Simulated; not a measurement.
**Simulated STM of W(110)-(rectangular two-atom cell)-I, hollow site**

Wanted: filled- and empty-state images of W(110)-(rectangular two-atom cell)-I, hollow site.

Calculated with an electronic-structure code; plane-wave DFT, PBE, built-in PAW, in the first sound run; inputs show where later runs differ.

### 1. The structure

The cell holds 9 atoms: 8 W and 1 I. Cell: a = 4.469 Å, b = 3.160 Å, c = 26.371 Å, α = 90.0°, β = 90.0°, γ = 90.0°. Vacuum lies along c.

### 2. Relaxing the slab

The structure is relaxed first, because levels and dipoles at a surface follow the positions of the outer atoms.

The input, input.yaml:

```yaml
crystal:
  lattice:
    - [4.4689148571, 0.0, 0.0]
    - [0.0, 3.16, 0.0]
    - [0.0, 0.0, 26.3705493101]
  atoms:
    - { symbol: W, position: [0.0, 0.0, 0.3223292735] }
    - { symbol: W, position: [0.5, 0.5, 0.3223292735] }
    - { symbol: W, position: [0.0, 0.5, 0.4070623369] }
    - { symbol: W, position: [0.5, 0.0, 0.4070623369] }
    - { symbol: W, position: [0.0, 0.0, 0.4917954004] }
    - { symbol: W, position: [0.5, 0.5, 0.4917954004] }
    - { symbol: W, position: [0.0, 0.5, 0.5765284639] }
    - { symbol: W, position: [0.5, 0.0, 0.5765284639] }
    - { symbol: I, position: [0.84, 0.0, 0.6776707265] }
kpoints:
  mp_grid: { grid: [6, 9, 1] }
hamiltonian:
  xc: pbe
scf:
  occupations: { method: fermi_dirac, width: 0.1 }
  convergence: { dr2_threshold: 1.0e-08 }
efield:
  axis: 3
  dipole_correction: true
  ramp_position: 0.97
  ramp_width: 0.06
relax:
  f_tol: 0.015
  max_steps: 90
  constraints: [{ sites: [0, 1, 2, 3] }]
output:
  write_potential: true
  write_density: true
  volumetric_format: npy
```

The run is started by

```sh
dft run input.yaml --threads 4 --pin off --max-ram 6144MiB --backend cpu --events-out ev --progress --plain --runs-dir out
```

Numbers of over 12 decimals in the logs are rounded to 6 here.

Log:

```text
Engine: dft, x86_64-unknown-linux-gnu
Pseudopotentials: kind: paw
Pseudopotential: W, paw, valence charge 14, recommended cutoff 420 eV (normal), W.paw
Pseudopotential: I, paw, valence charge 17, recommended cutoff 420 eV (normal), I.paw
Functional definition: PBE
  parameter kappa = 0.804
  parameter beta = 0.066725
  exchange = pbe_x(kappa = kappa, mu = beta*pi^2/3)
  correlation = pbe_c(beta = beta)
Crystal: 9 atoms, lattice volume = 372.399 Å³
Basis set: ecut = 420 eV, 7293 PW (Γ), exchange–correlation on 60×48×360 points (8 copies of the dense FFT grid, shifted against one another)
Bands: 78, of which v1, the nominal top of the filled ones, is band 65 counted from 1 (64 counted from 0)
Symmetry: 2 space group operations
Space group: Pm (ITA 6), of the structure as read, at distance tolerance 7.2e-5 Å
k-points: 20 of 54 (time reversal used)
Non-local potential: W, projectors of the file, l = 0: 3, l = 1: 2, l = 2: 2, l = 3: 1
Non-local potential: I, projectors of the file, l = 0: 2, l = 1: 2, l = 2: 2, l = 3: 2
PAW form: soft (Blöchl's): semilocal exchange-correlation on the pseudo side does not see the compensation charge
PAW one-centre angular grid: W, 590 points (default); XC on 64 Gauss nodes
PAW one-centre angular grid: I, 590 points (default); XC on 64 Gauss nodes
Initial density: superposition of atomic densities (neutral atoms: chi_scale 0, normalization atom), corrected by the library's trained network
Initial wavefunctions: pseudopotential atomic-orbital guess
Functional: x = pbe(κ = 0.804, μ = 0.219515), c = pbe(β = 0.066725)
SCF iter   1: F=—  HF=-90586.918122 eV  |F-HF|=—  |Δ(HF+E_count)|=         —  Δρ=8.12e-3  dr2=3.28e0  ethr=1.77e-3  p=0.091 e·Å  D=4.43e-2 V/Å  ΔV_dip=-1.17 eV  dr2_dipole=5.21e-1  V_vac-E_F(+/−)=3.91/5.07 eV  ⟨swp⟩=9.3  Hψ=7385  notcnv=0
efield: sawtooth ramp at fractional position 0.9700 (set: `efield.ramp_position`, or a place that a band, a saddle search or an elastic batch's reference lends), width 0.0600; the density the first Hamiltonian is built on has a dipole p = 0.091 e·Å; the dipole correction subtracts the counter field D = 4.43e-2 V/Å, which shifts the + side's vacuum level by -1.17 eV against the − side's; the planar-averaged density in the ramp window peaks in size at 2.7e-5 e/Å³
preconditioner: auto → LDOS  [metal: Δε(μ)=0.019 eV  Ē_g=5.212 eV  σ=0.100 eV  W_gap=0.05  n_scr=66 (ndim 8)  ℏωp=14.3 eV  f_vac=0.517  D(μ)=7.20/eV (n_scr^D=36)  β→1.0]
SCF iter   2: F=—  HF=-90586.817603 eV  |F-HF|=—  |Δ(HF+E_count)|=   1.01e-1  Δρ=3.00e-3  dr2=1.52e-1  ethr=1.77e-3  p=0.066 e·Å  D=3.21e-2 V/Å  ΔV_dip=-0.85 eV  dr2_dipole=1.21e-3  V_vac-E_F(+/−)=4.08/4.93 eV  ⟨swp⟩=2.1  Hψ=1967  notcnv=0
SCF iter   3: F=—  HF=-90586.808813 eV  |F-HF|=—  |Δ(HF+E_count)|=   8.79e-3  Δρ=9.26e-4  dr2=1.29e-2  ethr=1.18e-4  p=0.066 e·Å  D=3.22e-2 V/Å  ΔV_dip=-0.85 eV  dr2_dipole=1.90e-5  V_vac-E_F(+/−)=4.06/4.91 eV  ⟨swp⟩=2.0  Hψ=2284  notcnv=0
SCF iter   4: F=—  HF=-90586.807451 eV  |F-HF|=—  |Δ(HF+E_count)|=   1.36e-3  Δρ=2.33e-4  dr2=6.76e-4  ethr=9.99e-6  p=0.066 e·Å  D=3.19e-2 V/Å  ΔV_dip=-0.84 eV  dr2_dipole=1.53e-5  V_vac-E_F(+/−)=4.07/4.91 eV  ⟨swp⟩=2.6  Hψ=2333  notcnv=0
SCF iter   5: F=—  HF=-90586.807378 eV  |F-HF|=—  |Δ(HF+E_count)|=   7.25e-5  Δρ=7.96e-5  dr2=3.78e-5  ethr=5.24e-7  p=0.065 e·Å  D=3.18e-2 V/Å  ΔV_dip=-0.84 eV  dr2_dipole=5.67e-7  V_vac-E_F(+/−)=4.07/4.91 eV  ⟨swp⟩=2.7  Hψ=2444  notcnv=0
SCF iter   6: F=—  HF=-90586.807339 eV  |F-HF|=—  |Δ(HF+E_count)|=   3.94e-5  Δρ=2.48e-5  dr2=5.94e-6  ethr=2.93e-8  p=0.065 e·Å  D=3.18e-2 V/Å  ΔV_dip=-0.84 eV  dr2_dipole=5.27e-8  V_vac-E_F(+/−)=4.07/4.91 eV  ⟨swp⟩=2.3  Hψ=2202  notcnv=0
SCF iter   7: F=—  HF=-90586.807313 eV  |F-HF|=—  |Δ(HF+E_count)|=   2.54e-5  Δρ=8.03e-6  dr2=5.36e-7  ethr=4.61e-9  p=0.065 e·Å  D=3.17e-2 V/Å  ΔV_dip=-0.84 eV  dr2_dipole=1.90e-8  V_vac-E_F(+/−)=4.07/4.91 eV  ⟨swp⟩=2.4  Hψ=2751  notcnv=0
SCF iter   8: F=—  HF=-90586.807314 eV  |F-HF|=—  |Δ(HF+E_count)|=   3.08e-7  Δρ=3.34e-6  dr2=8.56e-8  ethr=4.15e-10  p=0.065 e·Å  D=3.17e-2 V/Å  ΔV_dip=-0.84 eV  dr2_dipole=3.01e-9  V_vac-E_F(+/−)=4.07/4.91 eV  ⟨swp⟩=3.0  Hψ=3138  notcnv=0
SCF iter   9: F=-90586.807314 eV  HF=-90586.807314 eV  |F-HF|=1.49e-8  |Δ(HF+E_count)|=   2.13e-8  Δρ=9.59e-7  dr2=6.64e-9  ethr=7.75e-12  p=0.065 e·Å  D=3.17e-2 V/Å  ΔV_dip=-0.84 eV  dr2_dipole=2.49e-11  V_vac-E_F(+/−)=4.07/4.91 eV  ⟨swp⟩=9.6  Hψ=12888  notcnv=0
SCF 1 converged in 9 iterations: F = -90586.807314 eV  dr2 = 6.64e-9
  greatest PAW one-centre occupation: 1.000 electrons in one spin orbital (limit 2), on the W atom at site 0 (counted from 0), in its partial waves of l = 0
relax step   1: F+E_penalty+E_count = -90586.80731375 eV  Δ(F+E_penalty+E_count) = +0.000e0 eV  max|allowed force component| = 8.358e-1 eV/Å  Δτ_max = 0.0000 Å  (9 SCF iters, accepted)
Initial density: handed on by an earlier stage of this run
Initial wavefunctions: those handed on with the density
iter 1 solved again at ethr=7.86e-4 eV; its pass at ethr=3.10e-3 eV (dr2=1.01e0 eV) is discarded
SCF iter   1: F=—  HF=-90587.012757 eV  |F-HF|=—  |Δ(HF+E_count)|=         —  Δρ=7.89e-3  dr2=1.08e0  ethr=7.86e-4  p=0.065 e·Å  D=3.17e-2 V/Å  ΔV_dip=-0.84 eV  dr2_dipole=6.11e-2  V_vac-E_F(+/−)=4.08/4.91 eV  ⟨swp⟩=1.5  Hψ=5746  notcnv=0
efield: sawtooth ramp at fractional position 0.9700 (set: `efield.ramp_position`, or a place that a band, a saddle search or an elastic batch's reference lends), width 0.0600; the density the first Hamiltonian is built on has a dipole p = 0.065 e·Å; the dipole correction subtracts the counter field D = 3.17e-2 V/Å, which shifts the + side's vacuum level by -0.84 eV against the − side's; the planar-averaged density in the ramp window peaks in size at 3.5e-6 e/Å³
preconditioner: auto → LDOS  [metal: Δε(μ)=0.044 eV  Ē_g=5.268 eV  σ=0.100 eV  W_gap=0.11  n_scr=66 (ndim 8)  ℏωp=14.3 eV  f_vac=0.524  D(μ)=6.32/eV (n_scr^D=32)  β→1.0]
SCF iter   2: F=—  HF=-90586.971570 eV  |F-HF|=—  |Δ(HF+E_count)|=   4.12e-2  Δρ=4.26e-3  dr2=2.45e-1  ethr=7.86e-4  p=0.089 e·Å  D=4.34e-2 V/Å  ΔV_dip=-1.15 eV  dr2_dipole=2.87e-3  V_vac-E_F(+/−)=3.74/4.89 eV  ⟨swp⟩=4.0  Hψ=2731  notcnv=0
SCF iter   3: F=—  HF=-90586.936419 eV  |F-HF|=—  |Δ(HF+E_count)|=   3.52e-2  Δρ=1.42e-3  dr2=3.39e-2  ethr=1.90e-4  p=0.083 e·Å  D=4.06e-2 V/Å  ΔV_dip=-1.07 eV  dr2_dipole=3.07e-4  V_vac-E_F(+/−)=3.84/4.91 eV  ⟨swp⟩=3.5  Hψ=3339  notcnv=0
[...]
SCF iter   7: F=—  HF=-90586.996629 eV  |F-HF|=—  |Δ(HF+E_count)|=   3.10e-5  Δρ=5.06e-6  dr2=2.39e-7  ethr=2.61e-9  p=0.101 e·Å  D=4.88e-2 V/Å  ΔV_dip=-1.29 eV  dr2_dipole=5.62e-8  V_vac-E_F(+/−)=3.61/4.90 eV  ⟨swp⟩=2.6  Hψ=2570  notcnv=0
SCF iter   8: F=—  HF=-90586.996629 eV  |F-HF|=—  |Δ(HF+E_count)|=   1.32e-7  Δρ=1.98e-6  dr2=2.36e-8  ethr=1.85e-10  p=0.101 e·Å  D=4.88e-2 V/Å  ΔV_dip=-1.29 eV  dr2_dipole=5.09e-9  V_vac-E_F(+/−)=3.61/4.90 eV  ⟨swp⟩=3.0  Hψ=3106  notcnv=0
SCF iter   9: F=-90586.996629 eV  HF=-90586.996629 eV  |F-HF|=8.09e-9  |Δ(HF+E_count)|=   4.86e-8  Δρ=7.69e-7  dr2=4.46e-9  ethr=7.75e-12  p=0.100 e·Å  D=4.88e-2 V/Å  ΔV_dip=-1.29 eV  dr2_dipole=1.54e-10  V_vac-E_F(+/−)=3.61/4.90 eV  ⟨swp⟩=11.4  Hψ=11570  notcnv=0
SCF 3 converged in 9 iterations: F = -90586.996629 eV  dr2 = 4.46e-9
relax step   3: F+E_penalty+E_count = -90586.99662939 eV  Δ(F+E_penalty+E_count) = -6.557e-2 eV  max|allowed force component| = 3.314e-1 eV/Å  Δτ_max = 0.1937 Å  (9 SCF iters, accepted)
[...]
relax step   4: F+E_penalty+E_count = -90587.01529013 eV  Δ(F+E_penalty+E_count) = -1.866e-2 eV  max|allowed force component| = 2.461e-1 eV/Å  Δτ_max = 0.0756 Å  (9 SCF iters, accepted)
[...]
relax step   5: F+E_penalty+E_count = -90587.02152709 eV  Δ(F+E_penalty+E_count) = -6.237e-3 eV  max|allowed force component| = 3.862e-2 eV/Å  Δτ_max = 0.0558 Å  (9 SCF iters, accepted)
[...]
relax step   6: F+E_penalty+E_count = -90587.02165527 eV  Δ(F+E_penalty+E_count) = -1.282e-4 eV  max|allowed force component| = 1.998e-2 eV/Å  Δτ_max = 0.0094 Å  (6 SCF iters, accepted)
SCF iter   1: F=—  HF=-90587.021810 eV  |F-HF|=—  |Δ(HF+E_count)|=         —  Δρ=1.29e-4  dr2=9.10e-5  ethr=6.13e-7  p=0.102 e·Å  D=4.97e-2 V/Å  ΔV_dip=-1.31 eV  dr2_dipole=6.21e-8  V_vac-E_F(+/−)=3.59/4.90 eV  ⟨swp⟩=3.0  Hψ=2582  notcnv=0
efield: sawtooth ramp at fractional position 0.9700 (set: `efield.ramp_position`, or a place that a band, a saddle search or an elastic batch's reference lends), width 0.0600; the density the first Hamiltonian is built on has a dipole p = 0.102 e·Å; the dipole correction subtracts the counter field D = 4.97e-2 V/Å, which shifts the + side's vacuum level by -1.31 eV against the − side's; the planar-averaged density in the ramp window peaks in size at 4.5e-6 e/Å³
preconditioner: auto → LDOS  [metal: Δε(μ)=0.023 eV  Ē_g=5.340 eV  σ=0.100 eV  W_gap=0.06  n_scr=66 (ndim 8)  ℏωp=14.3 eV  f_vac=0.528  D(μ)=6.32/eV (n_scr^D=32)  β→1.0]
SCF iter   2: F=—  HF=-90587.021736 eV  |F-HF|=—  |Δ(HF+E_count)|=   7.46e-5  Δρ=5.02e-5  dr2=2.68e-5  ethr=7.05e-8  p=0.102 e·Å  D=4.97e-2 V/Å  ΔV_dip=-1.31 eV  dr2_dipole=6.59e-7  V_vac-E_F(+/−)=3.59/4.90 eV  ⟨swp⟩=2.9  Hψ=2944  notcnv=0
SCF iter   3: F=—  HF=-90587.021734 eV  |F-HF|=—  |Δ(HF+E_count)|=   2.14e-6  Δρ=1.91e-5  dr2=3.87e-6  ethr=2.08e-8  p=0.102 e·Å  D=4.97e-2 V/Å  ΔV_dip=-1.31 eV  dr2_dipole=3.33e-9  V_vac-E_F(+/−)=3.59/4.90 eV  ⟨swp⟩=2.4  Hψ=2567  notcnv=0
SCF iter   4: F=—  HF=-90587.021701 eV  |F-HF|=—  |Δ(HF+E_count)|=   3.28e-5  Δρ=4.43e-6  dr2=1.52e-7  ethr=3.00e-9  p=0.102 e·Å  D=4.97e-2 V/Å  ΔV_dip=-1.31 eV  dr2_dipole=1.76e-9  V_vac-E_F(+/−)=3.59/4.90 eV  ⟨swp⟩=2.8  Hψ=2479  notcnv=0
SCF iter   5: F=—  HF=-90587.021701 eV  |F-HF|=—  |Δ(HF+E_count)|=   4.64e-8  Δρ=1.44e-6  dr2=1.13e-8  ethr=1.18e-10  p=0.102 e·Å  D=4.97e-2 V/Å  ΔV_dip=-1.31 eV  dr2_dipole=9.93e-11  V_vac-E_F(+/−)=3.59/4.90 eV  ⟨swp⟩=3.1  Hψ=3037  notcnv=0
SCF iter   6: F=-90587.021701 eV  HF=-90587.021701 eV  |F-HF|=4.28e-9  |Δ(HF+E_count)|=   2.26e-8  Δρ=5.31e-7  dr2=1.38e-9  ethr=7.75e-12  p=0.102 e·Å  D=4.97e-2 V/Å  ΔV_dip=-1.31 eV  dr2_dipole=4.77e-12  V_vac-E_F(+/−)=3.59/4.90 eV  ⟨swp⟩=10.9  Hψ=11236  notcnv=0
SCF 7 converged in 6 iterations: F = -90587.021701 eV  dr2 = 1.38e-9
relax step   7: F+E_penalty+E_count = -90587.02170105 eV  Δ(F+E_penalty+E_count) = -4.579e-5 eV  max|allowed force component| = 1.349e-3 eV/Å  Δτ_max = 0.0031 Å  (6 SCF iters, accepted)
NSCF: frozen V_eff on 20 k-points
the band table was solved once a step of the walk had ended and its energy, with any forces and stress, was formed, with the checks that follow a solve (6958 applications of the Hamiltonian). They found nothing against the state; the energy, forces and stress were not computed again (output.eigenvalues in the input reference)
WARN: The output density's exchange-correlation potential varies sharply where the density is thin. Do not read a vacuum level from v_tot or v_xc, or from such a field of the output density. On a cell that repeats whose density bears no net charge and no dipole along the vacuum's axis use v_es (v_loc + v_h of the components); under efield.dipole_correction with no amplitude use v_es + v_field, which holds any externa [...]
SCF converged after 6 iterations
Free energy (F): -90587.021701 eV
Harris-Foulkes:  -90587.021701 eV  (|F-HF|=4.28e-9)
Internal energy: -90586.814207 eV  (E = F + TS)
E sigma→0 (E₀):  -90586.917954 eV
Entropy (-TS):   -0.207494 eV (-23.055 meV/atom)
Fermi energy:    6.210110 eV
Dipole field:    D = 0.049717 V/Å  (p = 0.102319 e·Å, saw-weighted, corrected)
Work function:   Φ+ = 3.5867 eV   Φ− = 4.8977 eV
Levels:          The Fermi level and band energies are counted from a zero that moves with the ramp; work functions are not
--- Per-component energies (eV) ---
  E_band       = -2883.572317
  E_kinetic    = 3781.395165
  E_local      = -175033.056716  (includes V_loc(G=0)·N_el)
  E_nonlocal   = -82.747003
  E_hartree    = 85947.224204
  E_xc         = -2258.188451
  E_vxc        = -2031.865378  (∫ρ·V_xc dr)
  E_paw        = -73315.875937  (= ΣΔE_a)
  E_vpaw       = -1415.408518  (= ΣTr[D̂ρ^β])
  E_aug_tail   = -0.000478  (compensation charges beyond the density's cutoff)
  E_efield     = 0.002544  (sawtooth field / dipole correction)
  E_vefield    = 3.663872  (∫n·V_field dr)
  E_ewald      = 70374.432466
  E_smearing   = -0.207494  (= −TS)
  E_closure    = 0.000000  (closes the sum)
  Σ components = -90587.021701   (vs F -90587.021701, Δ=0.00e0)
--- Forces (eV/Å), atoms counted from 1 ---
  atom   1  W     -0.01733878    -0.00000000     0.34135064
  atom   2  W      0.00087205    -0.00000000     0.41910859
  atom   3  W     -0.04868065     0.00000000    -0.28231675
  atom   4  W      0.06265204     0.00000000    -0.47847297
  atom   5  W      0.00021018     0.00000000     0.00056317
  atom   6  W      0.00024875    -0.00000000    -0.00044536
  atom   7  W      0.00017913     0.00000000     0.00080778
  atom   8  W      0.00134884    -0.00000000    -0.00078479
  atom   9  I      0.00051049    -0.00000000     0.00019541
  max |Σ_I F_I| component: 5.72e-6 eV/Å
--- Band table (eV; the first three rows and the last of 20) ---
  k-point 0: bands = [... 61 lower, 6.0640, 6.1289, 6.4861, 6.7502, 7.0000, 7.2852, 7.6394, 7.6563, ... 9 higher]
  k-point 1: bands = [... 61 lower, 5.6391, 6.0496, 6.3292, 6.3417, 7.2439, 7.4245, 7.6478, 7.7799, ... 9 higher]
  k-point 2: bands = [... 61 lower, 5.1637, 5.4361, 5.9389, 6.3712, 6.6655, 6.8548, 7.2893, 7.8733, ... 9 higher]
  k-point 19: bands = [... 61 lower, 6.3765, 6.7107, 6.7506, 7.6890, 7.8380, 7.9594, 8.0691, 8.1826, ... 9 higher]
--- Relaxed structure (7 steps of the walk, 7 accepted, 0 SCFs on fresh bases) ---
  F+E_penalty+E_count = -90587.02170105 eV   max|allowed force component| = 1.349e-3 eV/Å
  atoms:
    - { symbol: W, position: [0.0, 0.0, 0.322329] }
    - { symbol: W, position: [0.5, 0.500000, 0.322329] }
    - { symbol: W, position: [0.0, 0.500000, 0.407062] }
    - { symbol: W, position: [0.5, 0.0, 0.407062] }
    - { symbol: W, position: [0.00305527, -9.20914042182905e-19, 0.492789] }
    - { symbol: W, position: [0.500427, 0.500000, 0.493281] }
    - { symbol: W, position: [0.010384, 0.500000, 0.577938] }
    - { symbol: W, position: [0.496133, 3.6697373884733606e-19, 0.576132] }
    - { symbol: I, position: [0.819313, 1.0682522743486993e-17, 0.666141] }
```

The job ended after 3.4 min (4 threads of Intel Xeon Platinum 8175M at 2.50GHz (Skylake/Cascade Lake), shared host; peak memory 1.2 GiB; 12 min of CPU time).

Step by step:

| step | energy less that of the first step (eV) | largest force component (eV/Å) |
| --- | --- | --- |
| 1 | 0.0000 | 0.8358 |
| 2 | -0.1237 | 0.8945 |
| 3 | -0.1893 | 0.3314 |
| 4 | -0.2080 | 0.2461 |
| 5 | -0.2142 | 0.0386 |
| 6 | -0.2143 | 0.0200 |
| 7 | -0.2144 | 0.0013 |

Forces are held to the 2 operations that the run works with; a distortion that breaks them can't arise in this run.

The atoms that moved most (Å):

| atom | dx | dy | dz | length |
| --- | --- | --- | --- | --- |
| I9 | -0.092 | 0.000 | -0.304 | 0.318 |
| W7 | 0.046 | 0.000 | 0.037 | 0.059 |
| W6 | 0.002 | 0.000 | 0.039 | 0.039 |
| W5 | 0.014 | 0.000 | 0.026 | 0.030 |
| W8 | -0.017 | 0.000 | -0.010 | 0.020 |

Numbers from this step:

```yaml
energy_at_zero_smearing: -90586.9180 eV
work_function_upper_face: 3.587 eV
work_function_lower_face: 4.898 eV
dipole_along_the_normal: 0.1023 e·Å
step_between_the_vacuum_levels: -1.311 eV
```

The relaxation took 7 steps and lowered the energy by 0.21 eV; the largest force on the free atoms ends at 0.0013 eV/Å.

The work function of the upper face is 3.59 eV.

(Continued in part 2 of 3.)

[Logs are printed without paths, hosts, clocks, repeated set-up lines and the standing remarks that a program may print on its own settings, such as how far it seeks lower states.]

[Hosts, paths, dates, database ids (printed as entryN), source tags and the programs' standing remarks are cut or masked in the printed files.]
